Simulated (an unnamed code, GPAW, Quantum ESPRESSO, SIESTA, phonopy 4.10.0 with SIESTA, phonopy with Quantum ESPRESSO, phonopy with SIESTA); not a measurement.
# Sr3Hf (Pm-3m): zone-centre modes from displaced atoms, part 2 of 2

Aim: the zone-centre modes of Sr3Hf (Pm-3m) from the forces on displaced atoms, in more than one program.

Quantum ESPRESSO 7.5; DFT LDA, plane waves, GBRV ultrasoft pseudopotentials (first level; the others are named where they enter).

So far, highest optical zone-centre mode (no LO-TO term) (cm⁻¹): step 5 (from forces to phonons, Quantum ESPRESSO LDA (own cell)) 134.

The structure was built from a prototype and need not be the compound's stable phase.

## 7. Displaced cells, SIESTA LDA DZP (own cell)

Level of this step: DFT LDA, numerical atomic orbitals (DZP), PseudoDojo norm-conserving pseudopotentials converted to PSML (SIESTA).

forces.py

```python
import os
import numpy as np
from ase.io import read, write
from ase.units import Rydberg
from ase.calculators.siesta import Siesta
from ase.calculators.siesta.parameters import Species
from glob import glob

def calculator(label):
    return Siesta(label='siesta', directory=label, command='mpirun -n 4 siesta < PREFIX.fdf > PREFIX.out', xc='PW92', basis_set='DZP',
                  energy_shift=0.01 * Rydberg, mesh_cutoff=800 * Rydberg, spin='non-polarized', pseudo_path=os.path.abspath('pseudo'), symlink_pseudos=True,
                  species=[Species(symbol=e, basis_set='DZP', pseudopotential=e + '.psml') for e in ['Hf', 'Sr']],
                  fdf_arguments={'kgrid.MonkhorstPack': ['8 0 0 0.0', '0 8 0 0.0', '0 0 8 0.0'], 'SCF.DM.Tolerance': 1e-6, 'MaxSCFIterations': 200, 'SCF.MustConverge': True,
                                 'ElectronicTemperature': '0.1 eV', 'SCF.Mixer.Weight': 0.2, 'SCF.Mixer.History': 8, 'Diag.ParallelOverK': True,
                                 'Grid.CellSampling': ['0.5 0.5 0.0', '0.5 0.0 0.5', '0.0 0.5 0.5']})

forces = []
for name in sorted(glob('POSCAR-*')):
    atoms = read(name, format='vasp')
    atoms.calc = calculator(name.replace('POSCAR', 'disp'))
    forces.append(atoms.get_forces())
    print(name, 'energy', round(atoms.get_potential_energy(), 6), 'eV  largest force', round(float(abs(forces[-1]).max()), 5), 'eV/A', flush=True)
np.save('forces.npy', np.array(forces))
```

POSCAR

```
Hf Sr
 1.0000000000000000
     5.7338735000000005    0.0000000000000000    0.0000000000000000
     0.0000000000000000    5.7338735000000005    0.0000000000000000
     0.0000000000000000    0.0000000000000000    5.7338735000000005
 Hf  Sr 
   1   3
Direct
  0.0000000000000000  0.0000000000000000  0.0000000000000000
  0.0000000000000000  0.4999999999999999  0.4999999999999999
  0.4999999999999999  0.0000000000000000  0.4999999999999999
  0.4999999999999999  0.4999999999999999  0.0000000000000000
```

displace.py

```python
import phonopy
from phonopy.interface.calculator import read_crystal_structure, write_supercells_with_displacements

cell, info = read_crystal_structure('POSCAR', interface_mode='vasp')
ph = phonopy.Phonopy(cell, supercell_matrix=[1, 1, 1], primitive_matrix='P')
ph.generate_displacements(distance=0.02)
write_supercells_with_displacements('vasp', ph.supercell, ph.supercells_with_displacements)
ph.save('phonopy_disp.yaml')
print(len(ph.supercells_with_displacements), 'displaced supercells of', len(ph.supercell), 'atoms')
```

The run is started by

```console
$ python displace.py
$ python forces.py
```

The log of the run:

```text
POSCAR-001 energy -4324.663838 eV  largest force 0.02872 eV/A
POSCAR-002 energy -4324.663443 eV  largest force 0.06381 eV/A
```

Worked out from the results:

```yaml
net_force_left_over_by_displaced_cell: 5.50e-4, 1.00e-5 eV/Å
```

The largest force components lie between 0.029 and 0.064 eV/Å.

## 8. Force constants by phonopy, SIESTA LDA DZP (own cell)

phonons.py

```python
import numpy as np
import phonopy

ph = phonopy.load('phonopy_disp.yaml', produce_fc=False, is_nac=False)
f = np.load('forces.npy')
ph.forces = f - f.mean(axis=1, keepdims=True)
ph.produce_force_constants()
ph.symmetrize_force_constants()
ph.run_qpoints([[0, 0, 0]])
print('THz', np.round(ph.qpoints.frequencies[0], 3))
ph.set_irreps([0, 0, 0], degeneracy_tolerance=0.05)
ph.show_irreps()
```

The run is started by

```console
$ python phonons.py
```

The log of the run:

```text
THz [-0.    -0.     0.     1.819  1.819  1.819  2.586  2.586  2.586  4.326
  4.326  4.326]

-------------------------------
  Irreducible representations
-------------------------------
q-point: [0. 0. 0.]
Point group: m-3m
Point group at q-point: m-3m

Original rotation matrices:

     1         2         3         4         5         6
 --------  --------  --------  --------  --------  --------
  1  0  0  -1  0  0   0 -1  0   0  1  0  -1  0  0   1  0  0
  0  1  0   0 -1  0   1  0  0  -1  0  0   0 -1  0   0  1  0
  0  0  1   0  0 -1   0  0  1   0  0 -1   0  0  1   0  0 -1

     7         8         9        10        11        12
 --------  --------  --------  --------  --------  --------
  0  1  0   0 -1  0   1  0  0  -1  0  0   0 -1  0   0  1  0
 -1  0  0   1  0  0   0 -1  0   0  1  0  -1  0  0   1  0  0
  0  0  1   0  0 -1   0  0 -1   0  0  1   0  0 -1   0  0  1

    13        14        15        16        17        18
 --------  --------  --------  --------  --------  --------
 -1  0  0   1  0  0   0  1  0   0 -1  0   0  0  1   0  0 -1
  0  1  0   0 -1  0   1  0  0  -1  0  0   1  0  0  -1  0  0
  0  0 -1   0  0  1   0  0 -1   0  0  1   0  1  0   0 -1  0

    19        20        21        22        23        24
 --------  --------  --------  --------  --------  --------
  0  0  1   0  0 -1   0  0  1   0  0 -1   0  0  1   0  0 -1
  0 -1  0   0  1  0  -1  0  0   1  0  0   0  1  0   0 -1  0
  1  0  0  -1  0  0   0 -1  0   0  1  0  -1  0  0   1  0  0

    25        26        27        28        29        30
 --------  --------  --------  --------  --------  --------
  0  0 -1   0  0  1   0  0 -1   0  0  1   0  0 -1   0  0  1
  1  0  0  -1  0  0   0 -1  0   0  1  0  -1  0  0   1  0  0
  0 -1  0   0  1  0  -1  0  0   1  0  0   0  1  0   0 -1  0

    31        32        33        34        35        36
 --------  --------  --------  --------  --------  --------
  0  0 -1   0  0  1   0  1  0   0 -1  0   1  0  0  -1  0  0
[...]
37        38        39        40        41        42
 --------  --------  --------  --------  --------  --------
[...]
43        44        45        46        47        48
 --------  --------  --------  --------  --------  --------
[...]
Transformation matrix:

 1.000  0.000  0.000
 0.000  1.000  0.000
 0.000  0.000  1.000

Rotation matrices after transformation matrix:

     E         i        C4        S4       C4^2       sgh
 --------  --------  --------  --------  --------  --------
[...]
C4        S4       C4^2       sgh       C2        sgd
 --------  --------  --------  --------  --------  --------
[...]
C4^2       sgh       C2        sgd       C3        S6
 --------  --------  --------  --------  --------  --------
[...]
C2        sgd       C3        S6        C4        S4
 --------  --------  --------  --------  --------  --------
[...]
C3        S6        C2        sgd       C3        S6
 --------  --------  --------  --------  --------  --------
[...]
C4        S4        C3        S6        C4        S4
 --------  --------  --------  --------  --------  --------
[...]
0  1  0   0 -1  0   0  0  1   0  0 -1   0  0  1   0  0 -1
  1  0  0  -1  0  0   1  0  0  -1  0  0   0 -1  0   0  1  0

    C3        S6        C2        sgd       C3        S6
 --------  --------  --------  --------  --------  --------
  0 -1  0   0  1  0  -1  0  0   1  0  0   0 -1  0   0  1  0
  0  0  1   0  0 -1   0  0  1   0  0 -1   0  0 -1   0  0  1
 -1  0  0   1  0  0   0  1  0   0 -1  0   1  0  0  -1  0  0

    C2        sgd       C3        S6        C4        S4
 --------  --------  --------  --------  --------  --------
 -1  0  0   1  0  0   0  1  0   0 -1  0   1  0  0  -1  0  0
  0  0 -1   0  0  1   0  0 -1   0  0  1   0  0 -1   0  0  1
  0 -1  0   0  1  0  -1  0  0   1  0  0   0  1  0   0 -1  0

Character table:

  1 (  -0.000): T1u
    ( 3,   0.0) ( 3, 180.0) ( 1,   0.0) ( 1, 180.0) ( 1, 180.0) ( 1,   0.0)
    ( 1,   0.0) ( 1, 180.0) ( 1, 180.0) ( 1,   0.0) ( 1, 180.0) ( 1,   0.0)
    ( 1, 180.0) ( 1,   0.0) ( 1, 180.0) ( 1,   0.0) ( 0,   0.0) ( 0,   0.0)
    ( 1, 180.0) ( 1,   0.0) ( 0,   0.0) ( 0,   0.0) ( 1,   0.0) ( 1, 180.0)
    ( 0,   0.0) ( 0,   0.0) ( 1, 180.0) ( 1,   0.0) ( 0,   0.0) ( 0,   0.0)
    ( 1,   0.0) ( 1, 180.0) ( 0,   0.0) ( 0,   0.0) ( 1,   0.0) ( 1, 180.0)
    ( 0,   0.0) ( 0,   0.0) ( 1, 180.0) ( 1,   0.0) ( 0,   0.0) ( 0,   0.0)
    ( 1, 180.0) ( 1,   0.0) ( 0,   0.0) ( 0,   0.0) ( 1,   0.0) ( 1, 180.0)

  4 (   1.819): T1u
    ( 3,   0.0) ( 3, 180.0) ( 1,   0.0) ( 1, 180.0) ( 1, 180.0) ( 1,   0.0)
    ( 1,   0.0) ( 1, 180.0) ( 1, 180.0) ( 1,   0.0) ( 1, 180.0) ( 1,   0.0)
    ( 1, 180.0) ( 1,   0.0) ( 1, 180.0) ( 1,   0.0) ( 0,   0.0) ( 0,   0.0)
    ( 1, 180.0) ( 1,   0.0) ( 0,   0.0) ( 0,   0.0) ( 1,   0.0) ( 1, 180.0)
    ( 0,   0.0) ( 0,   0.0) ( 1, 180.0) ( 1,   0.0) ( 0,   0.0) ( 0,   0.0)
    ( 1,   0.0) ( 1, 180.0) ( 0,   0.0) ( 0,   0.0) ( 1,   0.0) ( 1, 180.0)
    ( 0,   0.0) ( 0,   0.0) ( 1, 180.0) ( 1,   0.0) ( 0,   0.0) ( 0,   0.0)
    ( 1, 180.0) ( 1,   0.0) ( 0,   0.0) ( 0,   0.0) ( 1,   0.0) ( 1, 180.0)

  7 (   2.586): T2u
[...]
10 (   4.326): T1u
    ( 3,   0.0) ( 3, 180.0) ( 1,   0.0) ( 1, 180.0) ( 1, 180.0) ( 1,   0.0)
    ( 1,   0.0) ( 1, 180.0) ( 1, 180.0) ( 1,   0.0) ( 1, 180.0) ( 1,   0.0)
    ( 1, 180.0) ( 1,   0.0) ( 1, 180.0) ( 1,   0.0) ( 0,   0.0) ( 0,   0.0)
    ( 1, 180.0) ( 1,   0.0) ( 0,   0.0) ( 0,   0.0) ( 1,   0.0) ( 1, 180.0)
    ( 0,   0.0) ( 0,   0.0) ( 1, 180.0) ( 1,   0.0) ( 0,   0.0) ( 0,   0.0)
    ( 1,   0.0) ( 1, 180.0) ( 0,   0.0) ( 0,   0.0) ( 1,   0.0) ( 1, 180.0)
    ( 0,   0.0) ( 0,   0.0) ( 1, 180.0) ( 1,   0.0) ( 0,   0.0) ( 0,   0.0)
    ( 1, 180.0) ( 1,   0.0) ( 0,   0.0) ( 0,   0.0) ( 1,   0.0) ( 1, 180.0)
```

Numbers from this step:

* highest optical zone-centre mode (no LO-TO term): 144.3 cm⁻¹
* lowest optical zone-centre mode: 60.68 cm⁻¹

No LO-TO term; unit eigenvectors of the mass-weighted matrix. Modes at Γ, with each element's share of the kinetic energy:

```csv
mode,frequency (cm⁻¹),symmetry,Hf %,Sr %
1,0.0,T1u,40,60
2,0.0,T1u,40,60
3,0.0,T1u,40,60
4,60.7,T1u,59,41
5,60.7,T1u,59,41
6,60.7,T1u,59,41
7,86.3,T2u,0,100
8,86.3,T2u,0,100
9,86.3,T2u,0,100
10,144.3,T1u,0,100
11,144.3,T1u,0,100
12,144.3,T1u,0,100
```

Displacements in mode 6 (60.7 cm⁻¹), the largest set to 1:
```
Hf1  0.00  0.27  1.00
Sr2  0.00 -0.18 -0.65
Sr3  0.00 -0.20 -0.65
Sr4  0.00 -0.18 -0.73
```

Displacements in mode 7 (86.3 cm⁻¹), the largest set to 1:
```
Hf1  0.00  0.00  0.00
Sr2  0.00  0.12  1.00
Sr3 -0.26  0.00 -1.00
Sr4  0.26 -0.12  0.00
```

The highest optical mode goes from 134 cm⁻¹ in the first level to 144 cm⁻¹, in a cell 30.7 % larger.

## 9. Side by side: Quantum ESPRESSO LDA GBRV ultrasoft 40 (own cell) and SIESTA LDA DZP (own cell)

Both runs label their modes, so like is set beside like.

The SIESTA run has an energy shift of 0.01 Ry.

Worked out from the results:

| Item | Value |
| --- | --- |
| root-mean-square difference | 12.97 cm⁻¹ |
| largest difference | 19.47 cm⁻¹ |

Optical modes, paired by symmetry label. Frequencies side by side, by row:

```csv
q (reciprocal lattice),mode,Quantum ESPRESSO LDA GBRV ultrasoft 40 (own cell) (cm⁻¹),SIESTA LDA DZP (own cell) (cm⁻¹)
0 0 0,4,80.15,60.68
0 0 0,5,80.15,60.68
0 0 0,6,80.15,60.68
0 0 0,7,91.62,86.26
0 0 0,8,91.62,86.26
0 0 0,9,91.62,86.26
0 0 0,10,134.5,144.3
0 0 0,11,134.5,144.3
0 0 0,12,134.5,144.3
```

The largest difference on the solved modes is 19.5 cm⁻¹, 14 % of the first level's highest frequency, on a mode that goes from 80 to 61 cm⁻¹. With one functional a miss of this size is no scatter between programs: it points to the atomic-orbital basis or the pseudopotentials of the second run.

## 10. Displaced cells, GPAW LDA dzp

Atomic orbitals (dzp) on a grid make a smaller and less complete basis than plane waves.

This step: DFT LDA, scalar-relativistic, numerical atomic orbitals (dzp), GPAW PAW setups (GPAW 26.7.0).

forces.py

```python
import os
import numpy as np
from ase.io import read, write
from gpaw import GPAW, FermiDirac
from glob import glob
from ase.parallel import parprint, world

def calculator(label):
    return GPAW(mode='lcao', basis='dzp', h=0.14, xc='LDA', kpts={'size': (8, 8, 8), 'gamma': True},
                occupations=FermiDirac(0.1), convergence={'density': 1e-7}, maxiter=200, txt=label + '.txt')

forces = []
for name in sorted(glob('POSCAR-*')):
    atoms = read(name, format='vasp')
    atoms.calc = calculator(name.replace('POSCAR', 'disp'))
    forces.append(atoms.get_forces())
    parprint(name, 'energy', round(atoms.get_potential_energy(), 6), 'eV  largest force', round(float(abs(forces[-1]).max()), 5), 'eV/A', flush=True)
if world.rank == 0:
    np.save('forces.npy', np.array(forces))
```

POSCAR

```
Hf Sr
 1.0000000000000000
     5.2448488000000024    0.0000000000000000    0.0000000000000000
     0.0000000000000000    5.2448488000000024    0.0000000000000000
     0.0000000000000000    0.0000000000000000    5.2448488000000024
 Hf  Sr 
   1   3
Direct
  0.0000000000000000  0.0000000000000000  0.0000000000000000
  0.0000000000000000  0.4999999999999999  0.4999999999999999
  0.4999999999999999  0.0000000000000000  0.4999999999999999
  0.4999999999999999  0.4999999999999999  0.0000000000000000
```

displace.py is that of step 7.

The run is started by

```console
$ python displace.py
$ mpirun -n 4 gpaw python forces.py
```

The log of the run:

```text

```

The run was cut off at its time limit.

The time allotted to this level ran out, so this level gives no phonons.

## 11. Displaced cells, SIESTA LDA DZP

This step: DFT LDA, numerical atomic orbitals (DZP), PseudoDojo norm-conserving pseudopotentials converted to PSML (SIESTA 5.4.2).

forces.py

```python
import os
import numpy as np
from ase.io import read, write
from ase.units import Rydberg
from ase.calculators.siesta import Siesta
from ase.calculators.siesta.parameters import Species
from glob import glob

def calculator(label):
    return Siesta(label='siesta', directory=label, command='mpirun -n 4 siesta < PREFIX.fdf > PREFIX.out', xc='PW92', basis_set='DZP',
                  energy_shift=0.005 * Rydberg, mesh_cutoff=800 * Rydberg, spin='non-polarized', pseudo_path=os.path.abspath('pseudo'), symlink_pseudos=True,
                  species=[Species(symbol=e, basis_set='DZP', pseudopotential=e + '.psml') for e in ['Hf', 'Sr']],
                  fdf_arguments={'kgrid.MonkhorstPack': ['8 0 0 0.0', '0 8 0 0.0', '0 0 8 0.0'], 'SCF.DM.Tolerance': 1e-6, 'MaxSCFIterations': 200, 'SCF.MustConverge': True,
                                 'ElectronicTemperature': '0.1 eV', 'SCF.Mixer.Weight': 0.2, 'SCF.Mixer.History': 8, 'Diag.ParallelOverK': True,
                                 'Grid.CellSampling': ['0.5 0.5 0.0', '0.5 0.0 0.5', '0.0 0.5 0.5']})

forces = []
for name in sorted(glob('POSCAR-*')):
    atoms = read(name, format='vasp')
    atoms.calc = calculator(name.replace('POSCAR', 'disp'))
    forces.append(atoms.get_forces())
    print(name, 'energy', round(atoms.get_potential_energy(), 6), 'eV  largest force', round(float(abs(forces[-1]).max()), 5), 'eV/A', flush=True)
np.save('forces.npy', np.array(forces))
```

POSCAR is that of step 10.

displace.py is that of step 10.

The run is started by

```console
$ python displace.py
$ python forces.py
```

The log of the run:

```text
POSCAR-001 energy -4324.759977 eV  largest force 0.09734 eV/A
POSCAR-002 energy -4324.759836 eV  largest force 0.08923 eV/A
```

Numbers from this step:

| Item | Value |
| --- | --- |
| net force left over, by displaced cell | 1.00e-5, 1.00e-5 eV/Å |

The largest force components lie between 0.089 and 0.097 eV/Å.

## 12. Force constants by phonopy, SIESTA LDA DZP

phonons.py is that of step 8.

The run is started by

```console
$ python phonons.py
```

The log of the run:

```text
THz [-0.    -0.     0.     3.181  3.181  3.181  3.329  3.329  3.329  5.399
  5.399  5.399]

-------------------------------
  Irreducible representations
-------------------------------
q-point: [0. 0. 0.]
Point group: m-3m
Point group at q-point: m-3m

Original rotation matrices:

     1         2         3         4         5         6
 --------  --------  --------  --------  --------  --------
  1  0  0  -1  0  0   0 -1  0   0  1  0  -1  0  0   1  0  0
  0  1  0   0 -1  0   1  0  0  -1  0  0   0 -1  0   0  1  0
  0  0  1   0  0 -1   0  0  1   0  0 -1   0  0  1   0  0 -1

     7         8         9        10        11        12
 --------  --------  --------  --------  --------  --------
[...]
13        14        15        16        17        18
 --------  --------  --------  --------  --------  --------
[...]
37        38        39        40        41        42
[...]
43        44        45        46        47        48
[...]
Transformation matrix:

 1.000  0.000  0.000
 0.000  1.000  0.000
 0.000  0.000  1.000
[...]
C4^2       sgh       C2        sgd       C3        S6
[...]
C2        sgd       C3        S6        C4        S4
[...]
C3        S6        C2        sgd       C3        S6
[...]
C4        S4        C3        S6        C4        S4
[...]
C3        S6        C2        sgd       C3        S6
 --------  --------  --------  --------  --------  --------
[...]
C2        sgd       C3        S6        C4        S4
 --------  --------  --------  --------  --------  --------
[...]
0  0 -1   0  0  1   0  0 -1   0  0  1   0  0 -1   0  0  1
  0 -1  0   0  1  0  -1  0  0   1  0  0   0  1  0   0 -1  0

Character table:

  1 (  -0.000): T1u
    ( 3,   0.0) ( 3, 180.0) ( 1,   0.0) ( 1, 180.0) ( 1, 180.0) ( 1,   0.0)
    ( 1,   0.0) ( 1, 180.0) ( 1, 180.0) ( 1,   0.0) ( 1, 180.0) ( 1,   0.0)
    ( 1, 180.0) ( 1,   0.0) ( 1, 180.0) ( 1,   0.0) ( 0,   0.0) ( 0,   0.0)
[...]
4 (   3.181): T1u
[...]
7 (   3.329): T2u
[...]
10 (   5.399): T1u
[...]
( 0,   0.0) ( 0,   0.0) ( 1, 180.0) ( 1,   0.0) ( 0,   0.0) ( 0,   0.0)
    ( 1, 180.0) ( 1,   0.0) ( 0,   0.0) ( 0,   0.0) ( 1,   0.0) ( 1, 180.0)
```

Numbers from this step:

- highest optical zone-centre mode (no LO-TO term): 180.1 cm⁻¹
- lowest optical zone-centre mode: 106.1 cm⁻¹

No LO-TO term; unit eigenvectors of the mass-weighted matrix. The modes at Γ (shares of kinetic energy by element, %):

```csv
mode,frequency (cm⁻¹),symmetry,Hf %,Sr %
1,0.0,T1u,40,60
2,0.0,T1u,40,60
3,0.0,T1u,40,60
4,106.1,T1u,56,44
5,106.1,T1u,56,44
6,106.1,T1u,56,44
7,111.0,T2u,0,100
8,111.0,T2u,0,100
9,111.0,T2u,0,100
10,180.1,T1u,3,97
11,180.1,T1u,3,97
12,180.1,T1u,3,97
```

The highest optical mode goes from 134 cm⁻¹ in the first level to 180 cm⁻¹ in the same cell.

## 13. Side by side: Quantum ESPRESSO LDA GBRV ultrasoft 40 (own cell) and SIESTA LDA DZP

The SIESTA run has an energy shift of 0.005 Ry.

Numbers from this step:

| Quantity | Value |
| --- | --- |
| root-mean-square difference | 32.31 cm⁻¹ |
| largest difference | 45.6 cm⁻¹ |

Optical modes, paired by symmetry label. Frequencies side by side, by row:

```csv
q (reciprocal lattice),mode,Quantum ESPRESSO LDA GBRV ultrasoft 40 (own cell) (cm⁻¹),SIESTA LDA DZP (cm⁻¹)
0 0 0,4,80.15,106.1
0 0 0,5,80.15,106.1
0 0 0,6,80.15,106.1
0 0 0,7,91.62,111
0 0 0,8,91.62,111
0 0 0,9,91.62,111
0 0 0,10,134.5,180.1
0 0 0,11,134.5,180.1
0 0 0,12,134.5,180.1
```

The largest difference on the solved modes is 45.6 cm⁻¹, 34 % of the first level's highest frequency, on a mode that goes from 134 to 180 cm⁻¹. With one functional a miss of this size is no scatter between programs: it points to the atomic-orbital basis or the pseudopotentials of the second run.

## 14. The ladder

Results are set side by side.

Optical modes at the zone centre, no LO-TO term. Levels:

```csv
level,volume (Å³/atom),highest (cm⁻¹),median (cm⁻¹),lowest optical (cm⁻¹),imaginary modes
Quantum ESPRESSO LDA GBRV ultrasoft 40 (own cell),36.07,134.5,91.6,80.2,0
SIESTA LDA DZP (own cell),47.13,144.3,86.3,60.7,0
SIESTA LDA DZP,36.07,180.1,111,106.1,0
```

The highest mode spans 134.5 to 180.1 cm⁻¹ over the rows.

## 15. Summary of results

| Quantity | Value |
| --- | --- |
| space group after relaxation | Pm-3m |
| highest and lowest optical mode, Quantum ESPRESSO LDA GBRV ultrasoft 40 (own cell) | 134 and 80 cm⁻¹ |
| highest and lowest optical mode, SIESTA LDA DZP (own cell) | 144 and 61 cm⁻¹ |
| highest and lowest optical mode, SIESTA LDA DZP | 180 and 106 cm⁻¹ |
| highest optical zone-centre mode (no LO-TO term) (first level) | 134.5 cm⁻¹ |

What this shows: With Quantum ESPRESSO LDA the optical modes of Sr3Hf at the zone centre run from 80 to 134 cm⁻¹, so it is stable at Γ. In the first level's cell, SIESTA LDA DZP misses Quantum ESPRESSO LDA GBRV ultrasoft 40 by 24 % of its highest frequency (root mean square). Each in its own relaxed cell, SIESTA LDA DZP misses Quantum ESPRESSO LDA GBRV ultrasoft 40 by 9.6 % of its highest frequency (root mean square). No phonons were obtained from GPAW LDA dzp. No row of the table has an imaginary mode at the zone centre; other wavevectors were not solved. These are harmonic frequencies at zero temperature: anharmonic shifts and linewidths and thermal expansion are left out. Spin-orbit coupling is left out, which can matter for the heavy elements here. In a metal the frequencies hang on the k mesh and the smearing, most of all near Kohn anomalies. The unnamed code's run uses PAW files made for PBE under another functional. The structure is a hypothetical one, built on a prototype. The electrons are smeared by 0.1 eV in the forces, which acts like an electron temperature; in a metal or semimetal, modes can move by several per cent with it and with the k mesh.

[Host names and launcher messages were left out of these logs when they were recorded.]

[Logs are printed without paths, hosts, clocks, repeated set-up lines and the standing remarks that a program may print on its own settings, such as how far it seeks lower states.]

[Hosts, paths, dates, database ids (printed as entryN), source tags and the programs' standing remarks are cut or masked in the printed files.]
